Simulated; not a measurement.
## Simulated STM of 1T-SnO2 on Pd(111)

Aim: Tersoff-Hamann images and vacuum spectra of 1T-SnO2 on Pd(111).

Calculated with an electronic-structure code; plane-wave DFT, PBE-D3(BJ), built-in PAW, in the first sound run; inputs show where later runs differ.

## (1) Starting point

The cell holds 25 atoms: 16 Pd, 6 O and 3 Sn. Cell: a = 5.577 Å, b = 5.577 Å, c = 27.827 Å, α = 90.0°, β = 90.0°, γ = 120.0°. Vacuum lies along c.

## (2) Relaxation

The structure is relaxed first, because levels and dipoles at a surface follow the positions of the outer atoms.

input.yaml reads:

```yaml
crystal:
  lattice:
    - [5.5772036004, 0.0, 0.0]
    - [-2.7886018002, 4.83, 0.0]
    - [0.0, 0.0, 27.8265320234]
  atoms:
    - { symbol: Pd, position: [0.0, 0.0, 0.3054638642] }
    - { symbol: Pd, position: [0.0, 0.5, 0.3054638642] }
    - { symbol: Pd, position: [0.5, 0.0, 0.3054638642] }
    - { symbol: Pd, position: [0.5, 0.5, 0.3054638642] }
    - { symbol: Pd, position: [0.33333333, 0.16666667, 0.3861743367] }
    - { symbol: Pd, position: [0.33333333, 0.66666667, 0.3861743367] }
    - { symbol: Pd, position: [0.83333333, 0.16666667, 0.3861743367] }
    - { symbol: Pd, position: [0.83333333, 0.66666667, 0.3861743367] }
    - { symbol: Pd, position: [0.16666667, 0.33333333, 0.4668848092] }
    - { symbol: Pd, position: [0.16666667, 0.83333333, 0.4668848092] }
    - { symbol: Pd, position: [0.66666667, 0.33333333, 0.4668848092] }
    - { symbol: Pd, position: [0.66666667, 0.83333333, 0.4668848092] }
    - { symbol: Pd, position: [0.0, 0.0, 0.5475952817] }
    - { symbol: Pd, position: [0.0, 0.5, 0.5475952817] }
    - { symbol: Pd, position: [0.5, 0.0, 0.5475952817] }
    - { symbol: Pd, position: [0.5, 0.5, 0.5475952817] }
    - { symbol: O, position: [0.5, 0.5, 0.6302502096] }
    - { symbol: O, position: [0.83333333, 0.16666667, 0.6302502096] }
    - { symbol: O, position: [0.16666667, 0.83333334, 0.6302502096] }
    - { symbol: Sn, position: [0.5, 0.16666667, 0.6623931727] }
    - { symbol: Sn, position: [0.83333333, 0.83333334, 0.6623931727] }
    - { symbol: Sn, position: [0.16666667, 0.5, 0.6623931727] }
    - { symbol: O, position: [0.5, 0.83333334, 0.6945361358] }
    - { symbol: O, position: [0.83333333, 0.5, 0.6945361358] }
    - { symbol: O, position: [0.16666667, 0.16666667, 0.6945361358] }
kpoints:
  mp_grid: { grid: [6, 6, 1] }
hamiltonian:
  xc: pbe
  dispersion: d3bj
scf:
  occupations: { method: fermi_dirac, width: 0.1 }
  convergence: { dr2_threshold: 1.0e-08 }
efield:
  axis: 3
  dipole_correction: true
  ramp_position: 0.97
  ramp_width: 0.06
relax:
  f_tol: 0.015
  max_steps: 90
  constraints: [{ sites: [0, 1, 2, 3, 4, 5, 6, 7] }]
output:
  write_potential: true
  write_density: true
  volumetric_format: npy
```

Command:

```bash
> dft run input.yaml --threads 4 --pin off --max-ram 12288MiB --backend cpu --events-out ev --progress --plain --runs-dir out
```

Numbers of over 12 decimals in the logs are rounded to 6 here.

The program printed:

```text
Engine: dft, x86_64-unknown-linux-gnu
Pseudopotentials: kind: paw
Pseudopotential: Pd, paw, valence charge 18, recommended cutoff 420 eV (normal), Pd.paw
Pseudopotential: O, paw, valence charge 6, recommended cutoff 420 eV (normal), O.paw
Pseudopotential: Sn, paw, valence charge 14, recommended cutoff 420 eV (normal), Sn.paw
Functional definition: PBE
  parameter kappa = 0.804
  parameter beta = 0.066725
  exchange = pbe_x(kappa = kappa, mu = beta*pi^2/3)
  correlation = pbe_c(beta = beta)
Crystal: 25 atoms, lattice volume = 749.588 Å³
Basis set: ecut = 420 eV, 14733 PW (Γ), exchange–correlation on 80×80×384 points (8 copies of the dense FFT grid, shifted against one another)
Bands: 220, of which v1, the nominal top of the filled ones, is band 183 counted from 1 (182 counted from 0)
Symmetry: 3 space group operations
Space group: P3 (ITA 143), of the structure as read, at distance tolerance 9.1e-5 Å
k-points: 8 of 36 (time reversal used)
Non-local potential: Pd, projectors of the file, l = 0: 2, l = 1: 2, l = 2: 2, l = 3: 1
Non-local potential: O, projectors of the file, l = 0: 2, l = 1: 2, l = 2: 1
Non-local potential: Sn, projectors of the file, l = 0: 2, l = 1: 2, l = 2: 2, l = 3: 2
PAW form: soft (Blöchl's): semilocal exchange-correlation on the pseudo side does not see the compensation charge
PAW one-centre angular grid: Pd, 590 points (default); XC on 64 Gauss nodes
PAW one-centre angular grid: O, 110 points (default); XC on 64 Gauss nodes
PAW one-centre angular grid: Sn, 590 points (default); XC on 64 Gauss nodes
Initial density: superposition of atomic densities (neutral atoms: chi_scale 0, normalization atom), corrected by the library's trained network
Initial wavefunctions: pseudopotential atomic-orbital guess
Functional: x = pbe(κ = 0.804, μ = 0.219515), c = pbe(β = 0.066725)
SCF iter   1: F=—  HF=-133046.648939 eV  |F-HF|=—  |Δ(HF+E_count)|=         —  Δρ=1.08e-2  dr2=9.60e0  ethr=1.77e-3  p=0.034 e·Å  D=8.19e-3 V/Å  ΔV_dip=-0.23 eV  dr2_dipole=2.80e0  V_vac-E_F(+/−)=4.65/4.87 eV  ⟨swp⟩=7.1  Hψ=7500  notcnv=0  defer=90
efield: sawtooth ramp at fractional position 0.9700 (set: `efield.ramp_position`, or a place that a band, a saddle search or an elastic batch's reference lends), width 0.0600; the density the first Hamiltonian is built on has a dipole p = 0.034 e·Å; the dipole correction subtracts the counter field D = 8.19e-3 V/Å, which shifts the + side's vacuum level by -0.23 eV against the − side's; the planar-averaged density in the ramp window peaks in size at 2.2e-5 e/Å³
preconditioner: auto → LDOS  [metal: Δε(μ)=0.002 eV  Ē_g=10.755 eV  σ=0.100 eV  W_gap=0.00  n_scr=176 (ndim 8)  ℏωp=20.9 eV  f_vac=0.514  D(μ)=36.29/eV (n_scr^D=344)  β→1.0]
SCF iter   2: F=—  HF=-133046.570057 eV  |F-HF|=—  |Δ(HF+E_count)|=   7.89e-2  Δρ=4.64e-3  dr2=5.69e-1  ethr=1.77e-3  p=0.015 e·Å  D=3.67e-3 V/Å  ΔV_dip=-0.10 eV  dr2_dipole=1.91e-1  V_vac-E_F(+/−)=5.08/5.19 eV  ⟨swp⟩=2.0  Hψ=2064  notcnv=0  defer=146
SCF iter   3: F=—  HF=-133046.561904 eV  |F-HF|=—  |Δ(HF+E_count)|=   8.15e-3  Δρ=2.33e-3  dr2=1.72e-1  ethr=1.55e-4  p=0.051 e·Å  D=1.24e-2 V/Å  ΔV_dip=-0.34 eV  dr2_dipole=1.95e-2  V_vac-E_F(+/−)=4.80/5.14 eV  ⟨swp⟩=2.0  Hψ=2421  notcnv=0  defer=152
SCF iter   4: F=—  HF=-133046.549981 eV  |F-HF|=—  |Δ(HF+E_count)|=   1.19e-2  Δρ=1.03e-3  dr2=1.32e-2  ethr=4.70e-5  p=0.044 e·Å  D=1.06e-2 V/Å  ΔV_dip=-0.30 eV  dr2_dipole=1.30e-9  V_vac-E_F(+/−)=4.91/5.21 eV  ⟨swp⟩=2.0  Hψ=2165  notcnv=0  defer=152
SCF iter   5: F=—  HF=-133046.550152 eV  |F-HF|=—  |Δ(HF+E_count)|=   1.71e-4  Δρ=5.60e-4  dr2=7.59e-3  ethr=3.60e-6  p=0.041 e·Å  D=9.95e-3 V/Å  ΔV_dip=-0.28 eV  dr2_dipole=1.20e-8  V_vac-E_F(+/−)=4.93/5.21 eV  ⟨swp⟩=2.0  Hψ=2240  notcnv=0  defer=150
SCF iter   6: F=—  HF=-133046.550049 eV  |F-HF|=—  |Δ(HF+E_count)|=   1.03e-4  Δρ=3.61e-4  dr2=2.86e-3  ethr=2.07e-6  p=0.043 e·Å  D=1.05e-2 V/Å  ΔV_dip=-0.29 eV  dr2_dipole=8.75e-7  V_vac-E_F(+/−)=4.92/5.21 eV  ⟨swp⟩=1.0  Hψ=1603  notcnv=0  defer=150
SCF iter   7: F=—  HF=-133046.550018 eV  |F-HF|=—  |Δ(HF+E_count)|=   3.11e-5  Δρ=1.12e-4  dr2=2.91e-4  ethr=7.81e-7  p=0.044 e·Å  D=1.05e-2 V/Å  ΔV_dip=-0.29 eV  dr2_dipole=8.65e-7  V_vac-E_F(+/−)=4.92/5.22 eV  ⟨swp⟩=1.0  Hψ=1603  notcnv=0  defer=150
SCF iter   8: F=—  HF=-133046.549980 eV  |F-HF|=—  |Δ(HF+E_count)|=   3.76e-5  Δρ=2.09e-5  dr2=6.77e-6  ethr=7.94e-8  p=0.044 e·Å  D=1.06e-2 V/Å  ΔV_dip=-0.29 eV  dr2_dipole=5.10e-8  V_vac-E_F(+/−)=4.92/5.22 eV  ⟨swp⟩=2.0  Hψ=2226  notcnv=0  defer=150
SCF iter   9: F=—  HF=-133046.550869 eV  |F-HF|=—  |Δ(HF+E_count)|=   8.88e-4  Δρ=8.07e-6  dr2=1.19e-6  ethr=1.85e-9  p=0.044 e·Å  D=1.06e-2 V/Å  ΔV_dip=-0.29 eV  dr2_dipole=1.80e-8  V_vac-E_F(+/−)=4.92/5.22 eV  ⟨swp⟩=2.8  Hψ=3237  notcnv=0  defer=143
SCF iter  10: F=—  HF=-133046.550869 eV  |F-HF|=—  |Δ(HF+E_count)|=   6.12e-7  Δρ=4.33e-6  dr2=2.49e-7  ethr=3.25e-10  p=0.044 e·Å  D=1.05e-2 V/Å  ΔV_dip=-0.29 eV  dr2_dipole=1.81e-9  V_vac-E_F(+/−)=4.92/5.22 eV  ⟨swp⟩=2.0  Hψ=2297  notcnv=0  defer=143
SCF iter  11: F=—  HF=-133046.550870 eV  |F-HF|=—  |Δ(HF+E_count)|=   2.35e-7  Δρ=2.27e-6  dr2=7.72e-8  ethr=6.81e-11  p=0.044 e·Å  D=1.05e-2 V/Å  ΔV_dip=-0.29 eV  dr2_dipole=5.51e-10  V_vac-E_F(+/−)=4.92/5.22 eV  ⟨swp⟩=2.0  Hψ=2261  notcnv=0  defer=143
SCF iter  12: F=—  HF=-133046.550870 eV  |F-HF|=—  |Δ(HF+E_count)|=   5.64e-8  Δρ=1.48e-6  dr2=3.63e-8  ethr=2.11e-11  p=0.044 e·Å  D=1.05e-2 V/Å  ΔV_dip=-0.29 eV  dr2_dipole=1.05e-9  V_vac-E_F(+/−)=4.92/5.22 eV  ⟨swp⟩=2.0  Hψ=2123  notcnv=0  defer=143
SCF iter  13: F=—  HF=-133046.550870 eV  |F-HF|=—  |Δ(HF+E_count)|=   4.39e-8  Δρ=9.06e-7  dr2=1.32e-8  ethr=9.91e-12  p=0.044 e·Å  D=1.05e-2 V/Å  ΔV_dip=-0.29 eV  dr2_dipole=2.07e-10  V_vac-E_F(+/−)=4.92/5.22 eV  ⟨swp⟩=1.1  Hψ=1684  notcnv=0  defer=143
SCF iter  14: F=-133046.550870 eV  HF=-133046.550870 eV  |F-HF|=4.95e-9  |Δ(HF+E_count)|=   1.71e-8  Δρ=2.23e-7  dr2=7.23e-10  ethr=2.73e-12  p=0.044 e·Å  D=1.05e-2 V/Å  ΔV_dip=-0.29 eV  dr2_dipole=6.69e-12  V_vac-E_F(+/−)=4.92/5.22 eV  ⟨swp⟩=8.5  Hψ=10304  notcnv=0
SCF 1 converged in 14 iterations: F = -133046.550870 eV  dr2 = 7.23e-10
  greatest PAW one-centre occupation: 0.999 electrons in one spin orbital (limit 2), on the Pd atom at site 14 (counted from 0), in its partial waves of l = 0
relax step   1: F+E_penalty+E_count = -133046.55086969 eV  Δ(F+E_penalty+E_count) = +0.000e0 eV  max|allowed force component| = 1.680e0 eV/Å  Δτ_max = 0.0000 Å  (14 SCF iters, accepted)
Initial density: handed on by an earlier stage of this run
[...]
SCF iter   5: F=—  HF=-133047.337930 eV  |F-HF|=—  |Δ(HF+E_count)|=   1.58e-4  Δρ=2.84e-5  dr2=1.51e-5  ethr=1.38e-8  p=-0.020 e·Å  D=-4.78e-3 V/Å  ΔV_dip=0.13 eV  dr2_dipole=4.33e-7  V_vac-E_F(+/−)=5.34/5.21 eV  ⟨swp⟩=2.2  Hψ=2711  notcnv=0  defer=146
SCF iter   6: F=—  HF=-133047.338750 eV  |F-HF|=—  |Δ(HF+E_count)|=   8.20e-4  Δρ=1.40e-5  dr2=3.08e-6  ethr=4.12e-9  p=-0.020 e·Å  D=-4.79e-3 V/Å  ΔV_dip=0.13 eV  dr2_dipole=4.20e-9  V_vac-E_F(+/−)=5.35/5.21 eV  ⟨swp⟩=2.0  Hψ=2399  notcnv=0  defer=146
SCF iter   7: F=—  HF=-133047.338750 eV  |F-HF|=—  |Δ(HF+E_count)|=   3.98e-7  Δρ=7.98e-6  dr2=1.29e-6  ethr=8.42e-10  p=-0.020 e·Å  D=-4.80e-3 V/Å  ΔV_dip=0.13 eV  dr2_dipole=1.45e-8  V_vac-E_F(+/−)=5.35/5.21 eV  ⟨swp⟩=2.0  Hψ=2326  notcnv=0  defer=146
SCF iter   8: F=—  HF=-133047.338751 eV  |F-HF|=—  |Δ(HF+E_count)|=   2.65e-7  Δρ=4.34e-6  dr2=2.90e-7  ethr=3.52e-10  p=-0.020 e·Å  D=-4.80e-3 V/Å  ΔV_dip=0.13 eV  dr2_dipole=1.66e-8  V_vac-E_F(+/−)=5.35/5.21 eV  ⟨swp⟩=1.9  Hψ=1867  notcnv=0  defer=146
SCF iter   9: F=—  HF=-133047.338751 eV  |F-HF|=—  |Δ(HF+E_count)|=   1.28e-7  Δρ=1.27e-6  dr2=2.29e-8  ethr=7.93e-11  p=-0.020 e·Å  D=-4.80e-3 V/Å  ΔV_dip=0.13 eV  dr2_dipole=5.47e-10  V_vac-E_F(+/−)=5.35/5.21 eV  ⟨swp⟩=1.9  Hψ=2189  notcnv=0  defer=146
SCF iter  10: F=-133047.338751 eV  HF=-133047.338751 eV  |F-HF|=1.00e-8  |Δ(HF+E_count)|=   5.17e-8  Δρ=5.53e-7  dr2=5.38e-9  ethr=2.73e-12  p=-0.020 e·Å  D=-4.80e-3 V/Å  ΔV_dip=0.13 eV  dr2_dipole=2.52e-11  V_vac-E_F(+/−)=5.35/5.21 eV  ⟨swp⟩=9.2  Hψ=10808  notcnv=0
SCF 5 converged in 10 iterations: F = -133047.338751 eV  dr2 = 5.38e-9
relax step   5: F+E_penalty+E_count = -133047.33875077 eV  Δ(F+E_penalty+E_count) = -1.203e-3 eV  max|allowed force component| = 1.032e-2 eV/Å  Δτ_max = 0.0176 Å  (10 SCF iters, accepted)
NSCF: frozen V_eff on 8 k-points
the band table was solved once a step of the walk had ended and its energy, with any forces and stress, was formed, with the checks that follow a solve (7911 applications of the Hamiltonian). They found nothing against the state; the energy, forces and stress were not computed again (output.eigenvalues in the input reference)
WARN: The output density's exchange-correlation potential varies sharply where the density is thin. Do not read a vacuum level from v_tot or v_xc, or from such a field of the output density. On a cell that repeats whose density bears no net charge and no dipole along the vacuum's axis use v_es (v_loc + v_h of the components); under efield.dipole_correction with no amplitude use v_es + v_field, which holds any externa [...]
SCF converged after 10 iterations
Free energy (F): -133047.338751 eV
Harris-Foulkes:  -133047.338751 eV  (|F-HF|=1.00e-8)
Internal energy: -133046.174948 eV  (E = F + TS)
E sigma→0 (E₀):  -133046.756849 eV
Entropy (-TS):   -1.163803 eV (-46.552 meV/atom)
Fermi energy:    5.115560 eV
Dipole field:    D = -0.004804 V/Å  (p = -0.019900 e·Å, saw-weighted, corrected)
Work function:   Φ+ = 5.3455 eV   Φ− = 5.2118 eV
Levels:          The Fermi level and band energies are counted from a zero that moves with the ramp; work functions are not
--- Per-component energies (eV) ---
  E_band       = -7050.447077
  E_kinetic    = 9829.460261
  E_local      = -676289.968494  (includes V_loc(G=0)·N_el)
  E_nonlocal   = 3679.618595
  E_hartree    = 333275.876888
  E_xc         = -4273.893211
  E_vxc        = -4220.809128  (∫ρ·V_xc dr)
  E_paw        = -73392.343985  (= ΣΔE_a)
  E_vpaw       = -6599.435317  (= ΣTr[D̂ρ^β])
  E_aug_tail   = 0.017660  (compensation charges beyond the density's cutoff)
  E_efield     = 0.000048  (sawtooth field / dipole correction)
  E_vefield    = -1.064841  (∫n·V_field dr)
  E_ewald      = 274135.161118
  E_disp       = -10.103828  (pairwise vdW)
  E_smearing   = -1.163803  (= −TS)
  E_closure    = -0.000000  (closes the sum)
  Σ components = -133047.338751   (vs F -133047.338751, Δ=0.00e0)
--- Forces (eV/Å), atoms counted from 1 ---
  atom   1  Pd     0.01094119    -0.00607207    -0.00274571
  atom   2  Pd    -0.00021203     0.01251138    -0.00274571
  atom   3  Pd    -0.01072916    -0.00643932    -0.00274571
  atom   4  Pd     0.00000000     0.00000000    -0.00077782
  atom   5  Pd    -0.00288635     0.00729740    -0.00179197
  atom   6  Pd     0.00776291    -0.00114905    -0.00179197
  atom   7  Pd     0.00000000    -0.00000000     0.00384978
  atom   8  Pd    -0.00487656    -0.00614835    -0.00179197
  atom   9  Pd    -0.00076970    -0.00052672    -0.00145746
  atom  10  Pd     0.00000000     0.00000000     0.00240043
  atom  11  Pd     0.00084100    -0.00040322    -0.00145746
  atom  12  Pd    -0.00007130     0.00092994    -0.00145746
  atom  13  Pd     0.00146783    -0.00004121     0.00324636
  atom  14  Pd    -0.00069823     0.00129178     0.00324636
  atom  15  Pd    -0.00076960    -0.00125058     0.00324636
  atom  16  Pd     0.00000000     0.00000000    -0.00470252
  atom  17  O      0.00000000    -0.00000000     0.00363928
  atom  18  O     -0.00000000    -0.00000000    -0.00305357
  atom  19  O     -0.00000000     0.00000000    -0.00392171
  atom  20  Sn    -0.00531874     0.00884549     0.00069183
  atom  21  Sn    -0.00500105    -0.00902890     0.00069183
  atom  22  Sn     0.01031979     0.00018342     0.00069183
  atom  23  O     -0.00187761     0.00308770     0.00290940
  atom  24  O      0.00361283     0.00008221     0.00290940
  atom  25  O     -0.00173522    -0.00316990     0.00290940
  max |Σ_I F_I| component: 8.76e-6 eV/Å
--- Band table (eV; the first three rows and the last of 8) ---
  k-point 0: bands = [... 179 lower, 5.1911, 5.1911, 5.3560, 5.3560, 5.3734, 5.4070, 5.4070, 5.4117, ... 33 higher]
  k-point 1: bands = [... 179 lower, 5.0783, 5.1143, 5.1198, 5.1743, 5.2634, 5.2770, 5.2791, 5.3332, ... 33 higher]
  k-point 2: bands = [... 179 lower, 4.9218, 5.0467, 5.0571, 5.0701, 5.0991, 5.1385, 5.2582, 5.2609, ... 33 higher]
  k-point 7: bands = [... 179 lower, 4.8890, 4.9042, 4.9143, 4.9195, 4.9235, 4.9387, 4.9490, 5.0927, ... 33 higher]
--- Relaxed structure (5 steps of the walk, 5 accepted, 0 SCFs on fresh bases) ---
  F+E_penalty+E_count = -133047.33875077 eV   max|allowed force component| = 1.032e-2 eV/Å
  atoms:
    - { symbol: Pd, position: [0.0, -2.2944609420983487e-17, 0.3054638642] }
    - { symbol: Pd, position: [2.7755575615628914e-17, 0.5, 0.3054638642] }
    - { symbol: Pd, position: [0.5, -2.2944609420983487e-17, 0.3054638642] }
    - { symbol: Pd, position: [0.5, 0.5, 0.3054638642] }
    - { symbol: Pd, position: [0.333333, 0.166667, 0.3861743367] }
    - { symbol: Pd, position: [0.333333, 0.666667, 0.3861743367] }
    - { symbol: Pd, position: [0.833333, 0.166667, 0.3861743367] }
    - { symbol: Pd, position: [0.833333, 0.666667, 0.3861743367] }
    - { symbol: Pd, position: [0.168020, 0.334203, 0.465543] }
    - { symbol: Pd, position: [0.166667, 0.833333, 0.465326] }
    - { symbol: Pd, position: [0.665797, 0.333817, 0.465543] }
    - { symbol: Pd, position: [0.666183, 0.831980, 0.465543] }
    - { symbol: Pd, position: [0.000406259, -1.7159715392912156e-5, 0.545275] }
    - { symbol: Pd, position: [1.7159715392844888e-5, 0.500423, 0.545275] }
    - { symbol: Pd, position: [0.499577, -0.000406259, 0.545275] }
    - { symbol: Pd, position: [0.5, 0.5, 0.547452] }
    - { symbol: O, position: [0.5, 0.5, 0.634214] }
    - { symbol: O, position: [0.833333, 0.166667, 0.635219] }
    - { symbol: O, position: [0.166667, 0.833333, 0.635290] }
    - { symbol: Sn, position: [0.500015, 0.166208, 0.672392] }
    - { symbol: Sn, position: [0.833792, 0.833807, 0.672392] }
    - { symbol: Sn, position: [0.166193, 0.499985, 0.672392] }
    - { symbol: O, position: [0.500030, 0.831799, 0.708469] }
    - { symbol: O, position: [0.831769, 0.499970, 0.708469] }
    - { symbol: O, position: [0.168201, 0.168231, 0.708469] }
```

Wall time 3 min (4 threads of Intel Xeon Platinum 8375C at 2.90GHz (Ice Lake), shared host); peak memory 3.6 GiB; 11 min of CPU time.

Step by step:

```csv
step,energy less that of the first step (eV),largest force component (eV/Å)
1,0.0000,1.6796
2,-0.7213,0.3507
3,-0.7841,0.1064
4,-0.7867,0.0666
5,-0.7879,0.0103
```

Forces are held to the 3 operations that the run works with; a distortion that breaks them can't arise in this run.

The atoms that moved most (Å):

```csv
atom,dx,dy,dz,length
O23,0.004,-0.007,0.388,0.388
O24,-0.009,0.000,0.388,0.388
O25,0.004,0.008,0.388,0.388
Sn20,0.001,-0.002,0.278,0.278
Sn22,-0.003,0.000,0.278,0.278
Sn21,0.001,0.002,0.278,0.278
O19,0.000,0.000,0.140,0.140
O18,0.000,0.000,0.138,0.138
```

Final coordinates:

```cif
data_structure
_symmetry_space_group_name_H-M 'P 1'
_symmetry_Int_Tables_number 1
_cell_length_a 5.5772
_cell_length_b 5.5772
_cell_length_c 27.8265
_cell_angle_alpha 90.000
_cell_angle_beta 90.000
_cell_angle_gamma 120.000
_cell_volume 749.59
loop_
_atom_site_label
_atom_site_type_symbol
_atom_site_fract_x
_atom_site_fract_y
_atom_site_fract_z
_atom_site_occupancy
Pd1 Pd 0.00000 0.00000 0.30546 1
Pd2 Pd 0.00000 0.50000 0.30546 1
Pd3 Pd 0.50000 0.00000 0.30546 1
Pd4 Pd 0.50000 0.50000 0.30546 1
Pd5 Pd 0.33333 0.16667 0.38617 1
Pd6 Pd 0.33333 0.66667 0.38617 1
Pd7 Pd 0.83333 0.16667 0.38617 1
Pd8 Pd 0.83333 0.66667 0.38617 1
Pd9 Pd 0.16802 0.33420 0.46554 1
Pd10 Pd 0.16667 0.83333 0.46533 1
Pd11 Pd 0.66580 0.33382 0.46554 1
Pd12 Pd 0.66618 0.83198 0.46554 1
Pd13 Pd 0.00041 0.99998 0.54527 1
Pd14 Pd 0.00002 0.50042 0.54527 1
Pd15 Pd 0.49958 0.99959 0.54527 1
Pd16 Pd 0.50000 0.50000 0.54745 1
O17 O 0.50000 0.50000 0.63421 1
O18 O 0.83333 0.16667 0.63522 1
O19 O 0.16667 0.83333 0.63529 1
Sn20 Sn 0.50001 0.16621 0.67239 1
Sn21 Sn 0.83379 0.83381 0.67239 1
Sn22 Sn 0.16619 0.49999 0.67239 1
O23 O 0.50003 0.83180 0.70847 1
O24 O 0.83177 0.49997 0.70847 1
O25 O 0.16820 0.16823 0.70847 1
```

Numbers from this step:

| Item | Value |
| --- | --- |
| energy at zero smearing | -133046.7568 eV |
| work function, upper face | 5.345 eV |
| work function, lower face | 5.212 eV |
| dipole along the normal | -0.01990 e·Å |
| step between the vacuum levels | 0.1337 eV |

The relaxation took 5 steps and lowered the energy by 0.79 eV; the largest force on the free atoms ends at 0.010 eV/Å.

The work function of the upper face is 5.35 eV.

(Continued in part 2 of 3.)

[Logs are printed without paths, hosts, clocks, repeated set-up lines and the standing remarks that a program may print on its own settings, such as how far it seeks lower states.]

[Hosts, paths, dates, database ids (printed as entryN), source tags and the programs' standing remarks are cut or masked in the printed files.]
